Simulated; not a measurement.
**Site preference of N in place of P in AlP(100) slab, H on both faces (72 atoms)**

Aim: make N in place of P at several sites of AlP(100) slab, H on both faces (72 atoms), relax each, and compare their energies.

Calculated with an electronic-structure code; Kohn-Sham DFT, PBE, PAW (set soft_1), plane waves.

## 1. Starting point

The cell holds 72 atoms: 18 Al, 18 P and 36 H. Cell: a = 11.589 Å, b = 11.589 Å, c = 15.829 Å, α = 90.0°, β = 90.0°, γ = 90.0°. It derives from AlP (zinc-blende). Zinc-blende AlP (a = 5.463 Å), (100) slab of 4 atomic planes, 3 x 3 surface cells, H on the broken bonds of both faces, 10 Å of vacuum; displaced by a Gaussian of 0.02 Å. Regions: slab, 36 atoms (18 Al and 18 P); hydrogen, 36 atoms (36 H). Vacuum lies along c.

Limits known from the start: Caps of real hydrogen don't mimic the fractional bonds of a polar compound, so surface states and strained caps may belong to the model. Only the Γ point is sampled, in a cell whose shortest periodic width is 12 Å.

## 2. Single point at the start

A single point comes first, to see the forces before anything moves.

File input.yaml:

```yaml
crystal:
  lattice:
    - [11.58877, 0.0, 0.0]
    - [0.0, 11.58877, 0.0]
    - [0.0, 0.0, 15.8293]
  atoms:
    - { symbol: Al, position: [0.26542, 0.16781, 0.45244] }
    - { symbol: P, position: [0.26796, 0.33433, 0.3706] }
    - { symbol: Al, position: [0.10083, 0.33669, 0.62662] }
    - { symbol: P, position: [0.10318, 0.16805, 0.54036] }
    - { symbol: Al, position: [0.26675, 0.5018, 0.45224] }
    - { symbol: P, position: [0.26358, 0.66847, 0.36798] }
    - { symbol: Al, position: [0.10008, 0.66671, 0.62743] }
    - { symbol: P, position: [0.09837, 0.50059, 0.53959] }
    - { symbol: Al, position: [0.26592, 0.83328, 0.45234] }
    - { symbol: P, position: [0.26851, 0.0034, 0.36776] }
    - { symbol: Al, position: [0.10175, 0.00063, 0.62886] }
    - { symbol: P, position: [0.10453, 0.83765, 0.54062] }
    - { symbol: Al, position: [0.60035, 0.16857, 0.45365] }
    - { symbol: P, position: [0.59712, 0.33364, 0.36635] }
    - { symbol: Al, position: [0.43488, 0.33348, 0.62422] }
    - { symbol: P, position: [0.43495, 0.16929, 0.54145] }
    - { symbol: Al, position: [0.60081, 0.49892, 0.45362] }
    - { symbol: P, position: [0.59997, 0.66512, 0.36541] }
    - { symbol: Al, position: [0.43506, 0.66554, 0.6276] }
    - { symbol: P, position: [0.43524, 0.50246, 0.54004] }
    - { symbol: Al, position: [0.60012, 0.8337, 0.45403] }
    - { symbol: P, position: [0.60034, 0.00125, 0.36924] }
    - { symbol: Al, position: [0.43437, 0.00022, 0.6286] }
    - { symbol: P, position: [0.43044, 0.8361, 0.5386] }
    - { symbol: Al, position: [0.93402, 0.16842, 0.45267] }
    - { symbol: P, position: [0.9362, 0.33256, 0.36803] }
    - { symbol: Al, position: [0.76697, 0.33537, 0.626] }
    - { symbol: P, position: [0.76689, 0.16357, 0.54117] }
    - { symbol: Al, position: [0.93175, 0.50005, 0.45328] }
    - { symbol: P, position: [0.93004, 0.66915, 0.36752] }
    - { symbol: Al, position: [0.76665, 0.66405, 0.626] }
    - { symbol: P, position: [0.76558, 0.49995, 0.53931] }
    - { symbol: Al, position: [0.93172, 0.83585, 0.45345] }
    - { symbol: P, position: [0.92751, 0.99534, 0.36834] }
    - { symbol: Al, position: [0.76744, 0.00215, 0.62653] }
    - { symbol: P, position: [0.76502, 0.83342, 0.53928] }
    - { symbol: H, position: [0.36649, 0.33244, 0.31772] }
    - { symbol: H, position: [0.16743, 0.333, 0.31645] }
    - { symbol: H, position: [0.98907, 0.33241, 0.68597] }
    - { symbol: H, position: [0.21406, 0.33551, 0.68293] }
    - { symbol: H, position: [0.16768, 0.6681, 0.31542] }
    - { symbol: H, position: [0.36448, 0.66266, 0.31681] }
    - { symbol: H, position: [0.98933, 0.66682, 0.68359] }
    - { symbol: H, position: [0.21146, 0.66259, 0.68262] }
    - { symbol: H, position: [0.16596, 0.99842, 0.31684] }
    - { symbol: H, position: [0.36603, 0.00153, 0.31708] }
    - { symbol: H, position: [0.2149, 0.99821, 0.68477] }
    - { symbol: H, position: [0.98684, 0.00195, 0.68476] }
    - { symbol: H, position: [0.50211, 0.33366, 0.3172] }
    - { symbol: H, position: [0.70211, 0.33387, 0.317] }
    - { symbol: H, position: [0.32115, 0.33043, 0.68394] }
    - { symbol: H, position: [0.54672, 0.33321, 0.68415] }
    - { symbol: H, position: [0.69824, 0.66763, 0.31693] }
    - { symbol: H, position: [0.49962, 0.66774, 0.31866] }
    - { symbol: H, position: [0.54366, 0.66604, 0.68225] }
    - { symbol: H, position: [0.32015, 0.66514, 0.68416] }
    - { symbol: H, position: [0.50142, 0.00247, 0.31502] }
    - { symbol: H, position: [0.69923, 0.99878, 0.31557] }
    - { symbol: H, position: [0.545, 0.99946, 0.68363] }
    - { symbol: H, position: [0.32016, 0.99882, 0.68515] }
    - { symbol: H, position: [0.83121, 0.33737, 0.31709] }
    - { symbol: H, position: [0.03391, 0.33479, 0.31771] }
    - { symbol: H, position: [0.65657, 0.33253, 0.68305] }
    - { symbol: H, position: [0.88014, 0.33149, 0.68165] }
    - { symbol: H, position: [0.83387, 0.66688, 0.31838] }
    - { symbol: H, position: [0.03146, 0.66758, 0.31364] }
    - { symbol: H, position: [0.65813, 0.6651, 0.68403] }
    - { symbol: H, position: [0.87714, 0.66457, 0.684] }
    - { symbol: H, position: [0.03345, 0.0002, 0.3134] }
    - { symbol: H, position: [0.83339, 0.00029, 0.31516] }
    - { symbol: H, position: [0.87986, 0.99874, 0.68447] }
    - { symbol: H, position: [0.65606, 0.00057, 0.68447] }
kpoints:
  mp_grid: { grid: [1, 1, 1] }
hamiltonian:
  xc: pbe
  pseudopotentials: { kind: paw, paw: { folder: soft_1 } }
scf:
  occupations: { method: gaussian, width: 0.05 }
output:
  forces: true
```

Launch:

```bash
$ dft run input.yaml --threads 4 --pin off --max-ram 8192MiB --backend cpu --events-out ev --progress --plain --runs-dir out
```

Numbers of over 12 decimals in the logs are rounded to 6 here.

Log:

```text
[...]
Pseudopotentials: kind: paw
Pseudopotential: Al, paw, valence charge 3, recommended cutoff 420 eV (normal), soft_1/Al.paw
Pseudopotential: P, paw, valence charge 5, recommended cutoff 420 eV (normal), soft_1/P.paw
Pseudopotential: H, paw, valence charge 1, recommended cutoff 420 eV (normal), soft_1/H.paw
[... 5 lines on functional and potentials left out ...]
Crystal: 72 atoms, lattice volume = 2125.869 Å³
Basis set: ecut = 420 eV, 41605 PW (Γ), exchange–correlation on 160×160×216 points (8 copies of the dense FFT grid, shifted against one another)
Bands: 162, of which v1, the nominal top of the filled ones, is band 90 counted from 1 (89 counted from 0)
Symmetry: 1 space group operations
Space group: P1 (ITA 1), of the structure as read, at distance tolerance 1.3e-4 Å
k-points: 1
[... 7 lines on functional and potentials left out ...]
Initial density: superposition of atomic densities (neutral atoms: chi_scale 0, normalization atom)
Initial wavefunctions: pseudopotential atomic-orbital guess
[...]
SCF iter   1: F=—  HF=-23865.223566 eV  |F-HF|=—  |Δ(HF+E_count)|=         —  Δρ=5.00e-2  dr2=8.14e1  ethr=3.10e-3  ⟨swp⟩=9.0  Hψ=1017  notcnv=0  defer=29
preconditioner: auto → Resta (q_TF=auto, 1.808 Å⁻¹)  ε∞=2.2  [insulator: Δε(μ)=2.077 eV  Ē_g=10.001 eV  σ=0.050 eV  W_gap=1.00  n_scr=220 (ndim 8)  ℏωp=10.8 eV  f_vac=0.427  D(μ)=0.00/eV (n_scr^D=0)  ε∞_Penn≈2.2  vacuum switching on, ρ_ref=7.3e-3 e/Å³]
SCF iter   2: F=—  HF=-23850.027617 eV  |F-HF|=—  |Δ(HF+E_count)|=    1.52e1  Δρ=2.24e-2  dr2=7.13e1  ethr=3.10e-3  ⟨swp⟩=4.0  Hψ=295  notcnv=0  defer=62
preconditioner: auto → LDOS  [insulator: Δε(μ)=0.074 eV  Ē_g=8.684 eV  σ=0.050 eV  W_gap=0.71  n_scr=220 (ndim 8)  ℏωp=10.3 eV  f_vac=0.445  D(μ)=31.03/eV (n_scr^D=144)  ε∞_Penn≈2.4  β→1.0]
SCF iter   3: F=—  HF=-23845.329747 eV  |F-HF|=—  |Δ(HF+E_count)|=    4.70e0  Δρ=1.39e-2  dr2=1.71e1  ethr=3.10e-3  ⟨swp⟩=4.0  Hψ=312  notcnv=0  defer=60
SCF iter   4: F=—  HF=-23844.334627 eV  |F-HF|=—  |Δ(HF+E_count)|=   9.95e-1  Δρ=8.37e-3  dr2=7.15e0  ethr=3.10e-3  ⟨swp⟩=5.0  Hψ=268  notcnv=0  defer=6
automatic band count: iteration 4 solves 104 bands in place of 162: the levels show a gap, and the empty bands left out lie too high to hold charge; the band table lists the bands solved (type scf.n_extra_bands for more)
SCF iter   5: F=—  HF=-23843.166639 eV  |F-HF|=—  |Δ(HF+E_count)|=    1.17e0  Δρ=4.21e-3  dr2=1.36e0  ethr=3.10e-3  ⟨swp⟩=5.0  Hψ=189  notcnv=0  defer=1
SCF iter   6: F=—  HF=-23843.142270 eV  |F-HF|=—  |Δ(HF+E_count)|=   2.44e-2  Δρ=6.37e-3  dr2=3.56e0  ethr=7.53e-4  ⟨swp⟩=4.0  Hψ=277  notcnv=0  defer=59  recentre
automatic band count: iteration 6 solves 162 bands in place of 104: the levels no longer show a gap clear of their residuals, so the SCF keeps every band
SCF iter   7: F=—  HF=-23843.091575 eV  |F-HF|=—  |Δ(HF+E_count)|=   5.07e-2  Δρ=2.32e-3  dr2=4.43e-1  ethr=7.53e-4  ⟨swp⟩=1.0  Hψ=187  notcnv=0  defer=59
SCF iter   8: F=—  HF=-23843.076149 eV  |F-HF|=—  |Δ(HF+E_count)|=   1.54e-2  Δρ=2.41e-3  dr2=5.09e-1  ethr=2.46e-4  ⟨swp⟩=2.0  Hψ=115  notcnv=0  defer=59
[...]
SCF iter  24: F=—  HF=-23843.057882 eV  |F-HF|=—  |Δ(HF+E_count)|=   1.21e-7  Δρ=2.01e-6  dr2=1.28e-7  ethr=1.06e-10  ⟨swp⟩=2.0  Hψ=114  notcnv=0  defer=59
SCF iter  25: F=-23843.057882 eV  HF=-23843.057882 eV  |F-HF|=1.72e-8  |Δ(HF+E_count)|=   3.21e-8  Δρ=1.12e-6  dr2=4.96e-8  ethr=5.56e-11  ⟨swp⟩=5.0  Hψ=429  notcnv=0
SCF 1 converged in 25 iterations: F = -23843.057882 eV  dr2 = 4.96e-8
[...]
SCF converged after 25 iterations
Free energy (F): -23843.057882 eV
Harris-Foulkes:  -23843.057882 eV  (|F-HF|=1.72e-8)
Internal energy: -23842.992999 eV  (E = F + TS)
E sigma→0 (E₀):  -23843.025441 eV
Entropy (-TS):   -0.064883 eV (-0.901 meV/atom)
Fermi energy:    0.734852 eV
--- Per-component energies (eV) ---
[...]
Σ components = -23843.057882   (vs F -23843.057882, Δ=0.00e0)
--- Forces (eV/Å), atoms counted from 1 ---
  atom   1  Al     0.40719756    -0.07401095     1.02647494
  atom   2  P     -0.40446141     0.02868384    -0.12482196
  atom   3  Al    -0.20942163    -0.19410463     0.14159735
  atom   4  P     -0.39500784    -0.05075369    -0.77934262
[...]
atom  72  H      0.32216908     0.02251384     0.13847252
  max |Σ_I F_I| component: 3.35e-5 eV/Å
```

It took 12 s on 4 threads of Arm Neoverse V2, shared host; peak memory 1.5 GiB; 45 s of CPU time.

The r.m.s. force at the start is 0.52 eV/Å.

## 3. Relaxation

The atoms are relaxed in the fixed cell, aiming at the force tolerance of the input.

File input.yaml:

```yaml
crystal:
  lattice:
    - [11.58877, 0.0, 0.0]
    - [0.0, 11.58877, 0.0]
    - [0.0, 0.0, 15.8293]
  atoms:
    [... the 72 atom lines of step 2 ...]
kpoints:
  mp_grid: { grid: [1, 1, 1] }
hamiltonian:
  xc: pbe
  pseudopotentials: { kind: paw, paw: { folder: soft_1 } }
scf:
  occupations: { method: gaussian, width: 0.05 }
output:
  forces: true
relax:
  f_tol: 0.05
  max_steps: 120
```

Log:

```text
[...]
Crystal: 72 atoms, lattice volume = 2125.869 Å³
Basis set: ecut = 420 eV, 41605 PW (Γ), exchange–correlation on 160×160×216 points (8 copies of the dense FFT grid, shifted against one another)
Bands: 162, of which v1, the nominal top of the filled ones, is band 90 counted from 1 (89 counted from 0)
Symmetry: 1 space group operations
[...]
k-points: 1
[...]
SCF iter   1: F=—  HF=-23865.223565 eV  |F-HF|=—  |Δ(HF+E_count)|=         —  Δρ=5.00e-2  dr2=8.14e1  ethr=3.10e-3  ⟨swp⟩=9.0  Hψ=1017  notcnv=0  defer=29
[...]
SCF iter  15: F=—  HF=-23843.057887 eV  |F-HF|=—  |Δ(HF+E_count)|=   3.37e-5  Δρ=4.22e-5  dr2=1.16e-4  ethr=1.33e-7  ⟨swp⟩=2.0  Hψ=153  notcnv=0  defer=59
SCF iter  16: F=-23843.057855 eV  HF=-23843.057874 eV  |F-HF|=1.98e-5  |Δ(HF+E_count)|=   1.32e-5  Δρ=3.16e-5  dr2=4.62e-5  ethr=3.47e-8  ⟨swp⟩=3.0  Hψ=453  notcnv=0
SCF 1 converged in 16 iterations: F = -23843.057855 eV  dr2 = 4.62e-5
[...]
relax step   1: F+E_penalty+E_count = -23843.05785452 eV  Δ(F+E_penalty+E_count) = +0.000e0 eV  max|allowed force component| = 2.074e0 eV/Å  Δτ_max = 0.0000 Å  (16 SCF iters, dr2 threshold 6.25e-5 eV, accepted)
[...]
relax step   2: F+E_penalty+E_count = -23844.73907832 eV  Δ(F+E_penalty+E_count) = -1.681e0 eV  max|allowed force component| = 6.226e-1 eV/Å  Δτ_max = 0.1924 Å  (11 SCF iters, dr2 threshold 1.00e-4 eV, accepted)
[...]
relax step   3: F+E_penalty+E_count = -23845.37594430 eV  Δ(F+E_penalty+E_count) = -6.369e-1 eV  max|allowed force component| = 5.211e-1 eV/Å  Δτ_max = 0.2000 Å  (16 SCF iters, dr2 threshold 2.42e-5 eV, accepted)
relax step   4: F+E_penalty+E_count = -23846.17104306 eV  Δ(F+E_penalty+E_count) = -7.951e-1 eV  max|allowed force component| = 6.991e-1 eV/Å  Δτ_max = 0.2000 Å  (11 SCF iters, dr2 threshold 2.45e-5 eV, accepted)
relax step   5: F+E_penalty+E_count = -23847.22141544 eV  Δ(F+E_penalty+E_count) = -1.050e0 eV  max|allowed force component| = 7.707e-1 eV/Å  Δτ_max = 0.1970 Å  (7 SCF iters, dr2 threshold 1.00e-4 eV, accepted)
relax step   6: F+E_penalty+E_count = -23848.40919817 eV  Δ(F+E_penalty+E_count) = -1.188e0 eV  max|allowed force component| = 6.680e-1 eV/Å  Δτ_max = 0.1948 Å  (6 SCF iters, dr2 threshold 1.00e-4 eV, accepted)
relax step   7: F+E_penalty+E_count = -23849.64261548 eV  Δ(F+E_penalty+E_count) = -1.233e0 eV  max|allowed force component| = 5.959e-1 eV/Å  Δτ_max = 0.1950 Å  (6 SCF iters, dr2 threshold 1.00e-4 eV, accepted)
relax step   8: F+E_penalty+E_count = -23850.62510755 eV  Δ(F+E_penalty+E_count) = -9.825e-1 eV  max|allowed force component| = 5.060e-1 eV/Å  Δτ_max = 0.1960 Å  (6 SCF iters, dr2 threshold 1.00e-4 eV, accepted)
relax step   9: F+E_penalty+E_count = -23851.47587700 eV  Δ(F+E_penalty+E_count) = -8.508e-1 eV  max|allowed force component| = 4.112e-1 eV/Å  Δτ_max = 0.1957 Å  (6 SCF iters, dr2 threshold 1.00e-4 eV, accepted)
relax step  10: F+E_penalty+E_count = -23852.25477499 eV  Δ(F+E_penalty+E_count) = -7.789e-1 eV  max|allowed force component| = 3.425e-1 eV/Å  Δτ_max = 0.1953 Å  (6 SCF iters, dr2 threshold 1.00e-4 eV, accepted)
relax step  11: F+E_penalty+E_count = -23852.78501829 eV  Δ(F+E_penalty+E_count) = -5.302e-1 eV  max|allowed force component| = 2.561e-1 eV/Å  Δτ_max = 0.1951 Å  (6 SCF iters, dr2 threshold 7.75e-5 eV, accepted)
relax step  12: F+E_penalty+E_count = -23853.19390780 eV  Δ(F+E_penalty+E_count) = -4.089e-1 eV  max|allowed force component| = 1.948e-1 eV/Å  Δτ_max = 0.1958 Å  (6 SCF iters, dr2 threshold 3.67e-5 eV, accepted)
relax step  13: F+E_penalty+E_count = -23853.45799492 eV  Δ(F+E_penalty+E_count) = -2.641e-1 eV  max|allowed force component| = 1.391e-1 eV/Å  Δτ_max = 0.2000 Å  (7 SCF iters, dr2 threshold 2.12e-5 eV, accepted)
relax step  14: F+E_penalty+E_count = -23853.69062069 eV  Δ(F+E_penalty+E_count) = -2.326e-1 eV  max|allowed force component| = 1.937e-1 eV/Å  Δτ_max = 0.1952 Å  (7 SCF iters, dr2 threshold 9.86e-6 eV, accepted)
relax step  15: F+E_penalty+E_count = -23853.84666155 eV  Δ(F+E_penalty+E_count) = -1.560e-1 eV  max|allowed force component| = 1.661e-1 eV/Å  Δτ_max = 0.1952 Å  (7 SCF iters, dr2 threshold 1.91e-5 eV, accepted)
relax step  16: F+E_penalty+E_count = -23853.97289025 eV  Δ(F+E_penalty+E_count) = -1.262e-1 eV  max|allowed force component| = 1.218e-1 eV/Å  Δτ_max = 0.1942 Å  (7 SCF iters, dr2 threshold 2.03e-5 eV, accepted)
relax step  17: F+E_penalty+E_count = -23854.08298568 eV  Δ(F+E_penalty+E_count) = -1.101e-1 eV  max|allowed force component| = 1.772e-1 eV/Å  Δτ_max = 0.1954 Å  (7 SCF iters, dr2 threshold 7.97e-6 eV, accepted)
relax step  18: F+E_penalty+E_count = -23854.23219227 eV  Δ(F+E_penalty+E_count) = -1.492e-1 eV  max|allowed force component| = 3.450e-1 eV/Å  Δτ_max = 0.1921 Å  (6 SCF iters, dr2 threshold 1.69e-5 eV, accepted)
relax step  19: F+E_penalty+E_count = -23854.36796526 eV  Δ(F+E_penalty+E_count) = -1.358e-1 eV  max|allowed force component| = 2.567e-1 eV/Å  Δτ_max = 0.1950 Å  (6 SCF iters, dr2 threshold 1.00e-4 eV, accepted)
relax step  20: F+E_penalty+E_count = -23854.44956453 eV  Δ(F+E_penalty+E_count) = -8.160e-2 eV  max|allowed force component| = 4.160e-1 eV/Å  Δτ_max = 0.1952 Å  (6 SCF iters, dr2 threshold 3.65e-5 eV, accepted)
relax step  21: F+E_penalty+E_count = -23854.52473922 eV  Δ(F+E_penalty+E_count) = -7.517e-2 eV  max|allowed force component| = 3.535e-1 eV/Å  Δτ_max = 0.2000 Å  (5 SCF iters, dr2 threshold 9.58e-5 eV, accepted)
relax step  22: F+E_penalty+E_count = -23854.54568050 eV  Δ(F+E_penalty+E_count) = -2.094e-2 eV  max|allowed force component| = 4.007e-1 eV/Å  Δτ_max = 0.1350 Å  (5 SCF iters, dr2 threshold 9.03e-5 eV, accepted)
relax step  23: F+E_penalty+E_count = -23854.57053095 eV  Δ(F+E_penalty+E_count) = -2.485e-2 eV  max|allowed force component| = 2.927e-1 eV/Å  Δτ_max = 0.0780 Å  (5 SCF iters, dr2 threshold 1.00e-4 eV, accepted)
relax step  24: F+E_penalty+E_count = -23854.60288219 eV  Δ(F+E_penalty+E_count) = -3.235e-2 eV  max|allowed force component| = 1.231e-1 eV/Å  Δτ_max = 0.2000 Å  (6 SCF iters, dr2 threshold 4.57e-5 eV, accepted)
[...]
relax step  28: F+E_penalty+E_count = -23854.75828294 eV  Δ(F+E_penalty+E_count) = -6.257e-2 eV  max|allowed force component| = 3.735e-1 eV/Å  Δτ_max = 0.1945 Å  (5 SCF iters, dr2 threshold 1.00e-4 eV, accepted)
relax step  29: F+E_penalty+E_count = -23854.81029175 eV  Δ(F+E_penalty+E_count) = -5.201e-2 eV  max|allowed force component| = 2.679e-1 eV/Å  Δτ_max = 0.1954 Å  (5 SCF iters, dr2 threshold 1.00e-4 eV, accepted)
relax step  30: F+E_penalty+E_count = -23854.85019877 eV  Δ(F+E_penalty+E_count) = -3.991e-2 eV  max|allowed force component| = 3.755e-1 eV/Å  Δτ_max = 0.1951 Å  (6 SCF iters, dr2 threshold 3.69e-5 eV, accepted)
relax step  31: F+E_penalty+E_count = -23854.87600244 eV  Δ(F+E_penalty+E_count) = -2.580e-2 eV  max|allowed force component| = 2.595e-1 eV/Å  Δτ_max = 0.0817 Å  (5 SCF iters, dr2 threshold 7.25e-5 eV, accepted)
relax step  32: F+E_penalty+E_count = -23854.90463561 eV  Δ(F+E_penalty+E_count) = -2.863e-2 eV  max|allowed force component| = 9.308e-2 eV/Å  Δτ_max = 0.0650 Å  (6 SCF iters, dr2 threshold 3.22e-5 eV, accepted)
relax step  33: F+E_penalty+E_count = -23854.91134468 eV  Δ(F+E_penalty+E_count) = -6.709e-3 eV  max|allowed force component| = 1.434e-1 eV/Å  Δτ_max = 0.2000 Å  (9 SCF iters, accepted)
relax step  34: F+E_penalty+E_count = -23854.93036745 eV  Δ(F+E_penalty+E_count) = -1.902e-2 eV  max|allowed force component| = 7.150e-2 eV/Å  Δτ_max = 0.0750 Å  (6 SCF iters, dr2 threshold 2.65e-6 eV, accepted)
relax step  35: F+E_penalty+E_count = -23854.93637084 eV  Δ(F+E_penalty+E_count) = -6.003e-3 eV  max|allowed force component| = 5.983e-2 eV/Å  Δτ_max = 0.0373 Å  (7 SCF iters, accepted)
relax step  36: F+E_penalty+E_count = -23854.94223084 eV  Δ(F+E_penalty+E_count) = -5.860e-3 eV  max|allowed force component| = 6.235e-2 eV/Å  Δτ_max = 0.0812 Å  (8 SCF iters, accepted)
relax step  37: F+E_penalty+E_count = -23854.94565579 eV  Δ(F+E_penalty+E_count) = -3.425e-3 eV  max|allowed force component| = 5.892e-2 eV/Å  Δτ_max = 0.0628 Å  (6 SCF iters, dr2 threshold 2.72e-6 eV, accepted)
relax step  38: F+E_penalty+E_count = -23854.94738174 eV  Δ(F+E_penalty+E_count) = -1.726e-3 eV  max|allowed force component| = 3.792e-2 eV/Å  Δτ_max = 0.0316 Å  (6 SCF iters, dr2 threshold 3.10e-6 eV, accepted)
[...]
relax step  39: F+E_penalty+E_count = -23854.94738194 eV  Δ(F+E_penalty+E_count) = -1.995e-7 eV  max|allowed force component| = 3.795e-2 eV/Å  Δτ_max = 0.0000 Å  (2 SCF iters, accepted)
SCF converged after 2 iterations
Free energy (F): -23854.947382 eV
[...]
Internal energy: -23854.947382 eV  (E = F + TS)
E sigma→0 (E₀):  -23854.947382 eV
Fermi energy:    -0.268668 eV
[...]
Σ components = -23854.947382   (vs F -23854.947382, Δ=0.00e0)
--- Forces (eV/Å), atoms counted from 1 ---
  atom   1  Al     0.00466378    -0.01090962     0.00594698
  atom   2  P     -0.00730999     0.00645596     0.00779830
  atom   3  Al     0.00189119    -0.00688134    -0.00244039
  atom   4  P     -0.00375079    -0.00039506    -0.00996123
[...]
atom  72  H     -0.00494804    -0.00225975     0.00253803
  max |Σ_I F_I| component: 1.08e-4 eV/Å
--- Relaxed structure (39 steps of the walk, 39 accepted, 0 SCFs on fresh bases) ---
  F+E_penalty+E_count = -23854.94738194 eV   max|allowed force component| = 3.795e-2 eV/Å
  atoms:
    - { symbol: Al, position: [0.205767, 0.094485, 0.473892] }
    - { symbol: P, position: [0.250242, 0.273033, 0.389304] }
    - { symbol: Al, position: [0.108715, 0.378068, 0.610201] }
    - { symbol: P, position: [0.051521, 0.207145, 0.529251] }
[...]
- { symbol: H, position: [0.735392, 0.011546, 0.718166] }
```

The job ended after 2.8 min (4 threads; peak memory 1.5 GiB; 11 min of CPU time).

The relaxation converged after 39 steps, 11.9 eV below its start, with a largest force component of 0.038 eV/Å.

[end of part 1 of 3]

[Logs are printed without paths, hosts, clocks, repeated set-up lines and the standing remarks that a program may print on its own settings, such as how far it seeks lower states.]

[Hosts, paths, dates, database ids (printed as entryN), source tags and the programs' standing remarks are cut or masked in the printed files.]
